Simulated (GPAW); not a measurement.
**Ti L₃ ELNES/XANES of TiH (Fm-3m) from DFT**

Aim: the near-edge shape at the Ti L₃ edge of TiH (Fm-3m), and what the core hole does to it.

Main program and level: GPAW 26.7.0; X-ray absorption from dipole matrix elements to empty bands, plane-wave PAW LDA.

## Step 1: The starting structure

It takes space group Fm-3m (No. 225, cubic). The conventional cell has a = 4.179 Å, b = 4.179 Å, c = 4.179 Å, α = 90.00°, β = 90.00°, γ = 90.00°. Nearest to Ti lie 6 H at 2.09 Å. Nearest to H lie 6 Ti at 2.09 Å. Farther neighbours are not listed.

Structure file:

```cif
data_structure
_symmetry_space_group_name_H-M 'P 1'
_symmetry_Int_Tables_number 1
_cell_length_a 2.9553
_cell_length_b 2.9553
_cell_length_c 2.9553
_cell_angle_alpha 60.000
_cell_angle_beta 60.000
_cell_angle_gamma 60.000
_cell_volume 18.25
loop_
_atom_site_label
_atom_site_type_symbol
_atom_site_fract_x
_atom_site_fract_y
_atom_site_fract_z
_atom_site_occupancy
Ti1 Ti 0.00000 0.00000 0.00000 1
H2 H 0.50000 0.50000 0.50000 1
```

## Step 2: The field without a hole

The ground state comes first: it tells whether the system has a gap, which decides how the excited electron is treated.

Contents of scf.py:

```python
import numpy as np
from ase import Atoms
from ase.parallel import parprint, paropen
from gpaw import GPAW, PW, FermiDirac, Mixer, MixerDif, setup_paths
from gpaw.test import gen
setup_paths.insert(0, '.')
gen('Ti', name='nch2p', xcname='LDA', corehole=(2, 1, 0), write_xml=True)
from gpaw.mpi import world
world.barrier()

atoms = Atoms('TiH',
    cell=[[0, 2.08969722, 2.08969722],
     [2.08969722, 0, 2.08969722],
     [2.08969722, 2.08969722, 0]],
    scaled_positions=[[0, 0, 0],
     [0.5, 0.5, 0.5]],
    pbc=True)
atoms.calc = calc = GPAW(legacy_gpaw=True, mode=PW(430), xc='LDA', setups={0: 'nch2p'},
    kpts={'size': (10, 10, 10), 'gamma': True}, occupations=FermiDirac(0.05),
    charge=0, mixer=Mixer(0.1, 5, 50), maxiter=150,
    convergence={'density': 0.0001}, txt='scf.txt')
energy = atoms.get_potential_energy() + calc.get_reference_energy()
ef = calc.get_fermi_level()
out = dict(energy=energy, fermi=ef, forces=atoms.get_forces().tolist())
parprint(f'all-electron energy {energy:.4f} eV, Fermi level {ef:.4f} eV')
ev = np.array([[calc.get_eigenvalues(k, s) for k in range(len(calc.get_ibz_k_points()))] for s in range(calc.get_number_of_spins())])
out['homo'], out['lumo'], out['counts'] = ev[ev < ef].max(), ev[ev > ef].min(), sorted(set((ev < ef).sum((0, 2)).tolist()))
out['filled'] = (ev[:, 0] < ef).sum(1).tolist()
import json
with paropen('out.json', 'w') as f:
    json.dump(out, f)
```

Command:

```sh
OMP_NUM_THREADS=1 mpirun -n 4 gpaw python scf.py
```

Numbers of over 12 decimals in the logs are rounded to 6 here.

Output:

```text
Input parameters:
  convergence: {density: 0.0001}
  kpts: {gamma: True,
         size: (10, 10, 10)}
  maxiter: 150
  mixer: {backend: pulay,
          beta: 0.1,
          method: separate,
          nmaxold: 5,
          weight: 50}
  mode: {ecut: 430.0,
         name: pw}
  occupations: {fixmagmom: False,
                name: fermi-dirac,
                width: 0.05}
  setups: {0: nch2p}

Initialize ...

[... PAW data sets ...]

Reference energy: -23186.078011  # eV

Spin-paired calculation

[... convergence settings ...]
Symmetries present (total): 48
  [... symmetry matrices ...]

1000 k-points: 10 x 10 x 10 Monkhorst-Pack grid + [1/20,1/20,1/20]
47 k-points in the irreducible part of the Brillouin zone
       k-points in crystal coordinates                weights
   0:     0.00000000    0.00000000    0.00000000          1/1000
   1:     0.10000000    0.10000000    0.00000000          6/1000
   2:     0.10000000    0.10000000    0.10000000          8/1000
   3:     0.20000000    0.10000000    0.10000000         12/1000
   4:     0.20000000    0.20000000    0.00000000          6/1000
   5:     0.20000000    0.20000000    0.10000000         24/1000
   6:     0.20000000    0.20000000    0.20000000          8/1000
   7:     0.30000000    0.20000000    0.10000000         24/1000
   8:     0.30000000    0.20000000    0.20000000         24/1000
   9:     0.30000000    0.30000000    0.00000000          6/1000
          ...
  46:     0.50000000    0.50000000    0.50000000          4/1000

Wave functions: Plane wave expansion
  Cutoff energy: 430.000 eV
  Number of coefficients (min, max): 339, 377
  Pulay-stress correction: 0.000000 eV/Ang^3 (de/decut=0.000000)
  Using FFTW library
  Wavefunction extrapolation:
    Improved wavefunction reuse through dual PAW basis

Occupation numbers: Fermi-Dirac:
  width: 0.0500  # eV

Eigensolver
   Davidson(niter=2)

Densities:
  Coarse grid: 15*15*15 grid
  Fine grid: 30*30*30 grid
  Total Charge: 0.000000

Density mixing:
  Method: separate
  Backend: pulay
  Linear mixing parameter: 0.1
  old densities: 5
  Width of damping distribution: 1.1
  Damping of long wavelength oscillations: 50

[... Hamiltonian set-up ...]
Number of atoms: 2
Number of atomic orbitals: 14
Number of bands in calculation: 12
Number of valence electrons: 13
Bands to converge: occupied

... initialized

Initializing position-dependent things.

Density initialized from atomic densities
Creating initial wave functions:
  12 bands from LCAO basis set

              H

       Ti

Atomic positions and initial magnetic moments

Positions:
   0 Ti     0.000000    0.000000    0.000000    ( 0.0000,  0.0000,  0.0000)
   1 H      2.089697    2.089697    2.089697    ( 0.0000,  0.0000,  0.0000)

Unit cell:
           periodic     x           y           z      points  spacing
  1. axis:    yes    0.000000    2.089697    2.089697    15     0.1609
  2. axis:    yes    2.089697    0.000000    2.089697    15     0.1609
  3. axis:    yes    2.089697    2.089697    0.000000    15     0.1609

  Lengths:   2.955278   2.955278   2.955278
  Angles:   60.000000  60.000000  60.000000

Effective grid spacing dv^(1/3) = 0.1755

iter:   1   -12.073576
iter:   2   -11.928973   -1.88  -1.31
iter:   3   -11.728587   -1.39  -1.39
iter:   4   -11.839573   -1.59  -1.85
iter:   5   -11.730491   -1.53  -1.70
iter:   6   -11.732735   -2.78  -2.68
iter:   7   -11.729977c  -3.60  -2.55
iter:   8   -11.729886c  -4.55  -3.11
iter:   9   -11.729883c  -5.81  -3.47
iter:  10   -11.729881c  -5.40  -3.54
iter:  11   -11.729886c  -6.26  -4.41c
iter:  12   -11.729885c  -7.93c -4.73c

Converged after 12 iterations.

Dipole moment: (0.000000, 0.000000, 0.000000) |e|*Ang

Energy contributions relative to reference atoms: (reference = -23186.078011)

Kinetic:         +8.534453
Potential:       -8.260268
External:        +0.000000
XC:             -11.955999
Entropy (-ST):   -0.014266
Local:           -0.040938
SIC:             +0.000000
--------------------------
Free energy:    -11.737019
Extrapolated:   -11.729885

Showing only first 2 kpts
 Kpt  Band  Eigenvalues  Occupancy
  0     4     -0.67827    2.00000
  0     5      9.40319    0.00000
  0     6      9.40319    0.00000
  0     7      9.40319    0.00000

  1     4     -0.31405    2.00000
  1     5      9.09866    0.00122
  1     6      9.57327    0.00000
  1     7      9.57327    0.00000

Fermi level: 8.72861

No gap
No difference between direct/indirect transitions

Forces in eV/Ang:
  0 Ti    0.00000   -0.00000   -0.00000
  1 H     0.00000    0.00000    0.00000
Scalar-relativistic atomic LDA calculation for Ti (Titanium, Z=22)
Core hole in 2p state (2p occupation: 6.0)
600 radial gridpoints.
|------------------------------------------------|
|------------------------------------------------|
[... the atom generator's iteration count ...]

Energy contributions:
-------------------------
Kinetic:     +858.169401
XC:           -40.035523
Potential:  -1669.760805
-------------------------
Total:       -851.626927

state      eigenvalue         ekin         rmax
-----------------------------------------------
1s^2.0 :  -178.412898   235.142209        0.046
2s^2.0 :   -19.674824    40.676506        0.270
2p^6.0 :   -16.315972    39.591103        0.219
3s^2.0 :    -2.287902     8.427789        0.869
3p^6.0 :    -1.425558     7.161594        0.900
3d^2.0 :    -0.164024     3.704740        0.977
4s^2.0 :    -0.168799     0.875365        2.882
4p^0.0 :    -0.056429     0.465286        3.811
-----------------------------------------------
(units: Bohr and Hartree)

Generating PAW setup
Kinetic energy of the core from tauc = 793.509929
Cutoffs:
rc(s)=2.400
rc(p)=2.000
rc(d)=2.000
rc(vbar)=1.800
rc(comp)=2.300
rc(nct)=2.400

Kinetic energy of the core states: 789.184048
Charge: 0.0
Core electrons: 10.0
Valence electrons: 12.0
Pseudo-core charge: 0.000001
Shape function alpha=1.890
Pseudo-electron charge 6.382666
state    eigenvalue         norm
--------------------------------
3s(2) :    -2.287902     0.302066
4s(2) :    -0.168799     0.990650
3p(6) :    -1.425558     0.436626
4p(0) :    -0.056429     0.981035
3d(2) :    -0.164024     0.588737
*d    :     0.835976
--------------------------------

Diagonalizing with gridspacing h=0.050

state   all-electron     PAW
-------------------------------
3s:      -2.287902    -2.288205
3p:      -1.425558    -1.426242
3d:      -0.164024    -0.164519
*f:                    0.065395
-------------------------------
all-electron energy -23197.8079 eV, Fermi level 8.7286 eV
```

It took 3.5 s on 4 MPI ranks of Arm Neoverse V2, shared host; peak memory 0.16 GiB.

The mesh shows no gap, so the system is treated as a metal and the core electron is put at the Fermi level (neutral cell).

## Step 3: Spectrum without a core hole, Ti atom 1

Without a hole the spectrum is the empty density of states of the right symmetry on the absorber, weighted by matrix elements. It needs only the small cell and serves as the baseline. The data set with a hole of occupation 0 only carries the core orbital.

The absorber has 12 Ti at 2.96 Å (cuboctahedral, site symmetry m-3m).

Contents of xas.py:

```python
import numpy as np
from ase import Atoms
from ase.parallel import parprint, paropen
from gpaw import GPAW, PW, FermiDirac, Mixer, MixerDif, setup_paths
from gpaw.test import gen
setup_paths.insert(0, '.')
gen('Ti', name='nch2p', xcname='LDA', corehole=(2, 1, 0), write_xml=True)
from gpaw.mpi import world
world.barrier()

atoms = Atoms('TiH',
    cell=[[0, 2.08969722, 2.08969722],
     [2.08969722, 0, 2.08969722],
     [2.08969722, 2.08969722, 0]],
    scaled_positions=[[0, 0, 0],
     [0.5, 0.5, 0.5]],
    pbc=True)
atoms.calc = calc = GPAW(legacy_gpaw=True, mode=PW(430), xc='LDA', setups={0: 'nch2p'},
    kpts={'size': (14, 14, 14), 'gamma': True}, occupations=FermiDirac(0.1),
    charge=0, mixer=Mixer(0.1, 5, 50), maxiter=150,
    convergence={'density': 0.0001}, txt='scf.txt')
energy = atoms.get_potential_energy() + calc.get_reference_energy()
ef = calc.get_fermi_level()
out = dict(energy=energy, fermi=ef, forces=atoms.get_forces().tolist())
parprint(f'all-electron energy {energy:.4f} eV, Fermi level {ef:.4f} eV')
ev = np.array([[calc.get_eigenvalues(k, s) for k in range(len(calc.get_ibz_k_points()))] for s in range(calc.get_number_of_spins())])
out['homo'], out['lumo'], out['counts'] = ev[ev < ef].max(), ev[ev > ef].min(), sorted(set((ev < ef).sum((0, 2)).tolist()))
out['filled'] = (ev[:, 0] < ef).sum(1).tolist()

from ase.units import Ha
from gpaw.xas import dipole_matrix_elements
nb = int(calc.get_number_of_electrons() / 2) + 19
top = nb
nscf = calc.fixed_density(kpts={'size': (13, 13, 13), 'gamma': True},
    convergence={'eigenstates': 1.0}, txt='nscf.txt')
nscf.diagonalize_full_hamiltonian(nbands=nb)
cell = atoms.cell.array
ops = [cell.T @ U.T @ np.linalg.inv(cell.T) for U in nscf.wfs.kd.symmetry.op_scc]
E = np.arange(-25, 34, 0.1)
fwhm = np.interp(E, [4, 25], [0.9, 3.5])
Y, X, zero, highest = 0, 0, 1e9, 1e9
for spin in range(nscf.get_number_of_spins()):
    wfs = nscf.wfs
    A = dipole_matrix_elements(wfs.setups[0])
    eps = np.zeros((wfs.kd.nibzkpts, nb))
    d = np.zeros((3, A.shape[1], wfs.kd.nibzkpts, nb), complex)
    for kpt in wfs.kpt_u:
        if kpt.s == spin and 0 in kpt.P_ani:
            eps[kpt.k] = kpt.eps_n * Ha
            d[:, :, kpt.k] = (kpt.weight * wfs.nspins / 2) ** 0.5 * np.inner(A, kpt.P_ani[0])
    world.sum(eps)
    world.sum(d)
    T = np.einsum('amkn,bmkn->abkn', d, d.conj()).real
    T = sum(np.einsum('ai,ijkn,bj->abkn', R, T, R) for R in ops) / len(ops)
    empty = eps > ef
    zero, highest = min(zero, eps[empty].min()), min(highest, eps[:, top - 1].min())
    lines = [(eps, T, empty)] if spin == 0 else lines + [(eps, T, empty)]
for eps, T, empty in lines:
    f = np.einsum('aakn->akn', T).reshape(3, -1)
    x = eps.ravel() - zero
    w = np.interp(x, E, fwhm) / 2.35482
    g = np.exp(-0.5 * ((E[:, None] - x) / w) ** 2) / (w * (2 * np.pi) ** 0.5)
    Y = Y + (f * empty.ravel()) @ g.T
    X = X + (f * ~empty.ravel()) @ g.T
out.update(E=E.round(2).tolist(), xas=Y.tolist(), xes=X.tolist(), zero=zero, valid=highest - zero, nk=len(eps), nb=nb)
for i in range(0, len(E), 10):
    parprint(f'{E[i]:7.2f}', *(f'{v:10.3e}' for v in Y[:, i]))
import json
with paropen('out.json', 'w') as f:
    json.dump(out, f)
```

Command:

```sh
OMP_NUM_THREADS=1 mpirun -n 4 gpaw python xas.py
```

Output:

```text
Input parameters:
  convergence: {density: 0.0001}
  kpts: {gamma: True,
         size: (14, 14, 14)}
  maxiter: 150
  mixer: {backend: pulay,
          beta: 0.1,
          method: separate,
          nmaxold: 5,
          weight: 50}
  mode: {ecut: 430.0,
         name: pw}
  occupations: {fixmagmom: False,
                name: fermi-dirac,
                width: 0.1}
  setups: {0: nch2p}

Initialize ...

[...]
*d    :     0.835976
--------------------------------

Diagonalizing with gridspacing h=0.050

state   all-electron     PAW
-------------------------------
3s:      -2.287902    -2.288205
3p:      -1.425558    -1.426242
3d:      -0.164024    -0.164519
*f:                    0.065395
-------------------------------
all-electron energy -23197.8062 eV, Fermi level 8.7326 eV
[...]
32.00  2.284e-04  2.284e-04  2.284e-04
  33.00  2.210e-04  2.210e-04  2.210e-04
[key lines of the parts left out:]
Converged after 12 iterations.
Dipole moment: (-0.000000, -0.000000, -0.000000) |e|*Ang
Free energy:    -11.759514
Fermi level: 8.73259
```

Wall time 7.7 s (4 MPI ranks); peak memory 0.19 GiB.

The Ti L₃ spectrum, Ti atom 1, no core hole (energy from the lowest empty level; intensity scaled to a mean of 1 over the first 20 eV):

```csv
E (eV),intensity
-2.0,0.00
-1.5,0.00
-1.0,0.01
-0.5,0.22
0.0,1.06
0.5,1.96
1.0,2.47
1.5,2.56
2.0,2.53
2.5,3.09
3.0,4.22
3.5,3.80
4.0,2.02
4.5,1.05
5.0,0.58
5.5,0.37
6.0,0.50
6.5,1.06
7.0,1.53
7.5,1.33
8.0,0.82
8.5,0.55
9.0,0.49
9.5,0.49
10.0,0.47
10.5,0.43
11.0,0.39
11.5,0.37
12.0,0.35
12.5,0.33
13.0,0.31
13.5,0.30
14.0,0.30
14.5,0.32
15.0,0.34
15.5,0.39
16.0,0.43
16.5,0.45
17.0,0.46
17.5,0.44
18.0,0.41
18.5,0.39
19.0,0.40
19.5,0.41
20.0,0.44
20.5,0.46
21.0,0.47
21.5,0.47
22.0,0.47
22.5,0.47
23.0,0.46
23.5,0.44
24.0,0.42
24.5,0.39
25.0,0.36
25.5,0.33
26.0,0.32
26.5,0.31
27.0,0.31
27.5,0.32
28.0,0.34
28.5,0.35
29.0,0.36
29.5,0.36
30.0,0.36
30.5,0.35
31.0,0.33
31.5,0.32
32.0,0.31
```

Main maxima below 30 eV (height): 3.2 eV (4.37), 7.1 eV (1.55) and 21.6 eV (0.47). At an L edge the dipole rule selects empty d (and weakly s) states on the absorber, and the strong line at the onset measures the empty part of its d band. 2p–3d multiplets, which reshape such L edges, aren't in a one-electron spectrum.

The same matrix elements for filled bands give the Ti L₃ emission of Ti atom 1 (ground-state approximation; energy from the lowest empty level, largest value 1):

```csv
E (eV),emission
-24.00,0.00
-23.25,0.00
-22.50,0.00
-21.75,0.00
-21.00,0.00
-20.25,0.00
-19.50,0.00
-18.75,0.00
-18.00,0.00
-17.25,0.00
-16.50,0.00
-15.75,0.00
-15.00,0.00
-14.25,0.00
-13.50,0.00
-12.75,0.00
-12.00,0.00
-11.25,0.00
-10.50,0.00
-9.75,0.00
-9.00,0.00
-8.25,0.01
-7.50,0.02
-6.75,0.08
-6.00,0.15
-5.25,0.05
-4.50,0.00
-3.75,0.00
-3.00,0.05
-2.25,0.30
-1.50,0.85
-0.75,0.93
0.00,0.68
0.75,0.04
1.50,0.00
2.25,0.00
3.00,0.00
```

Emission maxima: -6.0 eV (0.15) and -0.4 eV (1.00).

## Step 4: Reference energy of the supercell

The photon energy needs a difference of total energies, so the cell and mesh of the coming hole run are first run without a hole.

Edit scf.py of step 2 so:

```diff
@@ -10,11 +10,35 @@
 
-atoms = Atoms('TiH',
-    cell=[[0, 2.08969722, 2.08969722],
-     [2.08969722, 0, 2.08969722],
-     [2.08969722, 2.08969722, 0]],
+atoms = Atoms('Ti13H13',
+    cell=[[6.26909166, 0, 2.08969722],
+     [0, -2.08969722, -6.26909166],
+     [-2.08969722, 6.26909166, 0]],
     scaled_positions=[[0, 0, 0],
-     [0.5, 0.5, 0.5]],
+     [0.46153846, 0.15384615, 0.38461538],
+     [0.38461538, 0.46153846, 0.15384615],
+     [0.15384615, 0.38461538, 0.46153846],
+     [0.92307692, 0.30769231, 0.76923077],
+     [0.07692308, 0.69230769, 0.23076923],
+     [0.84615385, 0.61538462, 0.53846154],
+     [0.69230769, 0.23076923, 0.07692308],
+     [0.61538462, 0.53846154, 0.84615385],
+     [0.23076923, 0.07692308, 0.69230769],
+     [0.76923077, 0.92307692, 0.30769231],
+     [0.53846154, 0.84615385, 0.61538462],
+     [0.30769231, 0.76923077, 0.92307692],
+     [0.42307692, 0.80769231, 0.26923077],
+     [0.88461538, 0.96153846, 0.65384615],
+     [0.80769231, 0.26923077, 0.42307692],
+     [0.57692308, 0.19230769, 0.73076923],
+     [0.34615385, 0.11538462, 0.03846154],
+     [0.5, 0.5, 0.5],
+     [0.26923077, 0.42307692, 0.80769231],
+     [0.11538462, 0.03846154, 0.34615385],
+     [0.03846154, 0.34615385, 0.11538462],
+     [0.65384615, 0.88461538, 0.96153846],
+     [0.19230769, 0.73076923, 0.57692308],
+     [0.96153846, 0.65384615, 0.88461538],
+     [0.73076923, 0.57692308, 0.19230769]],
     pbc=True)
 atoms.calc = calc = GPAW(legacy_gpaw=True, mode=PW(430), xc='LDA', setups={0: 'nch2p'},
-    kpts={'size': (10, 10, 10), 'gamma': True}, occupations=FermiDirac(0.05),
+    kpts={'size': (5, 5, 5), 'gamma': True}, occupations=FermiDirac(0.1),
     charge=0, mixer=Mixer(0.1, 5, 50), maxiter=150,
```

Command:

```sh
OMP_NUM_THREADS=1 mpirun -n 4 gpaw python scf.py
```

Output:

```text
Input parameters:
  convergence: {density: 0.0001}
  kpts: {gamma: True,
         size: (5, 5, 5)}
  maxiter: 150
  mixer: {backend: pulay,
          beta: 0.1,
          method: separate,
          nmaxold: 5,
          weight: 50}
  mode: {ecut: 430.0,
         name: pw}
  occupations: {fixmagmom: False,
                name: fermi-dirac,
                width: 0.1}
  setups: {0: nch2p}

Initialize ...

[...]
4s(2) :    -0.168799     0.990650
3p(6) :    -1.425558     0.436626
4p(0) :    -0.056429     0.981035
3d(2) :    -0.164024     0.588737
*d    :     0.835976
--------------------------------

Diagonalizing with gridspacing h=0.050

state   all-electron     PAW
-------------------------------
3s:      -2.287902    -2.288205
3p:      -1.425558    -1.426242
3d:      -0.164024    -0.164519
*f:                    0.065395
-------------------------------
all-electron energy -301571.4916 eV, Fermi level 8.7310 eV
[key lines of the parts left out:]
Converged after 30 iterations.
Dipole moment: (0.000000, -0.000000, 0.000000) |e|*Ang
Free energy:   -152.879152
Fermi level: 8.73100
```

It took 2.6 min on 4 MPI ranks; peak memory 0.43 GiB; 10 min of CPU time.

Reference energy: -301571.492 eV with the cores included.

(Continued in part 2 of 3.)

[Banner, clock and machine lines of the logs are left out without a mark of their own.]

[Logs are printed without paths, hosts, clocks, repeated set-up lines and the standing remarks that a program may print on its own settings, such as how far it seeks lower states.]

[Hosts, paths, dates, database ids (printed as entryN), source tags and the programs' standing remarks are cut or masked in the printed files.]

[Lists of maxima count a maximum above −3 eV only where it reaches 4 % of the highest in the window and stands out from its surroundings by 2 % of it (1.5 % where it reaches 55 %); shoulders and weaker maxima are passed over, and of the rest the first, up to two pre-edge ones and the few strongest are named.]
